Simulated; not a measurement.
Entries from a set of simulations; values are calculated unless marked as measured.

```
Quasiparticle gap of Ge5H (hydrogen-terminated (111) film, 10 layers)
1.0
     4.00081    0.00000    0.00000
    -2.00041    3.46480    0.00000
     0.00000    0.00000   57.00000
Ge H
10 2
Direct
  0.33333 0.66667 0.37885
  0.00000 0.00000 0.39257
  0.00000 0.00000 0.43545
  0.66667 0.33333 0.44980
  0.66667 0.33333 0.49282
  0.33333 0.66667 0.50718
  0.33333 0.66667 0.55020
  0.00000 0.00000 0.56455
  0.00000 0.00000 0.60743
  0.66667 0.33333 0.62115
  0.33333 0.66667 0.35161
  0.66667 0.33333 0.64839
# method: G0W0 on HSE06, plane waves, PAW; PAW set soft_1 (and 1 further level or step)
# program: unnamed code
# settings of one run: cutoff 420 eV, 6×6×1 k-mesh, PAW set soft 1, empty bands 541, screening cutoff 45 eV, screening contour deformation, QP bands (v4, c4), strain 0, termination H
# cost: 2 runs, 7.1 min in all on 1 × NVIDIA H100 80GB HBM3 (shared by 6 runs) with 3 threads of AMD EPYC 7R13 (Zen 3), shared host (the runs of this entry)
# notes: In doubt: masses and optical values from hybrid runs of this build are listed as unsure (in some of the runs), which bears on the screening that GW takes from such a start. Values taken over the cell’s volume include its vacuum. The program’s warnings: device shed and metallic iterate. The structure was relaxed with PBEsol (ions only). Limits: coarse mesh for a sheet; no spin-orbit coupling. Bands and cutoff are finite, so the gap is not at the basis limit. The miss can reach some tenths of an eV and take either sign; the mesh is an error of its own. In a film the band edges may be surface states, so its gap need not approach the bulk’s. [rest of the remark cut]
# HSE06 gap: 1.00 eV, direct
# G0W0 gap on the mesh: 1.28 eV, from k = Γ to k = Γ
# GW settings: 6×6×1 mesh, 541 empty bands, screening to 45 eV, PAW set soft_1 files
# known limits: not at the basis limit; coarse mesh for a sheet; no spin-orbit coupling
```

```
Quasiparticle gap of Ge3H (hydrogen-terminated (111) film, 6 layers)
1.0
     4.00081    0.00000    0.00000
    -2.00041    3.46480    0.00000
     0.00000    0.00000   43.90000
Ge H
6 2
Direct
  0.33333 0.66667 0.41724
  0.00000 0.00000 0.43504
  0.00000 0.00000 0.49069
  0.66667 0.33333 0.50931
  0.66667 0.33333 0.56496
  0.33333 0.66667 0.58276
  0.33333 0.66667 0.38187
  0.33333 0.66667 0.61813
# method: G0W0 on HSE06, plane waves, PAW; PAW set soft_1 (and 1 further level or step)
# program: unnamed code
# settings of one run: cutoff 420 eV, 6×6×1 k-mesh, PAW set soft 1, empty bands 417, screening cutoff 45 eV, screening contour deformation, QP bands (v2, c2), strain 0, termination H
# cost: 2 runs, 3.1 min in all on 1 × NVIDIA H100 80GB HBM3 (shared by 6 runs) with 3 threads of AMD EPYC 7R13 (Zen 3), shared host (the runs of this entry)
# notes: In doubt: masses and optical values from hybrid runs of this build are listed as unsure (in some of the runs), which bears on the screening that GW takes from such a start. Values taken over the cell’s volume include its vacuum. The structure was relaxed with PBEsol (ions only). Limits: coarse mesh for a sheet; no spin-orbit coupling. Bands and cutoff are finite, so the gap is not at the basis limit. The miss can reach some tenths of an eV and take either sign; the mesh is an error of its own. In a film the band edges may be surface states, so its gap need not approach the bulk’s. At these cutoffs the gaps of films stand short of the band limit, often by tenths of an eV, while the trend with thickness is less touched. [rest of the remark cut]
# HSE06 gap: 1.19 eV, direct
# G0W0 gap on the mesh: 1.62 eV, from k = Γ to k = Γ
# GW settings: 6×6×1 mesh, 417 empty bands, screening to 45 eV, PAW set soft_1 files
# known limits: not at the basis limit; coarse mesh for a sheet; no spin-orbit coupling
```

[Paths, hosts, dates, memory and timing lines, banners, echoed tables and standing remarks are left out of the program output.]

[Logs are printed without paths, hosts, clocks, repeated set-up lines and the standing remarks that a program may print on its own settings, such as how far it seeks lower states.]

[Runs of the session that timed out or met a known fault of the program may be left out.]

[Cells called generated may have been cut or substituted from an entry of the Crystallography Open Database or the Materials Project.]

[Hosts, paths, dates, database ids (printed as entryN), source tags and the programs' standing remarks are cut or masked in the printed files.]
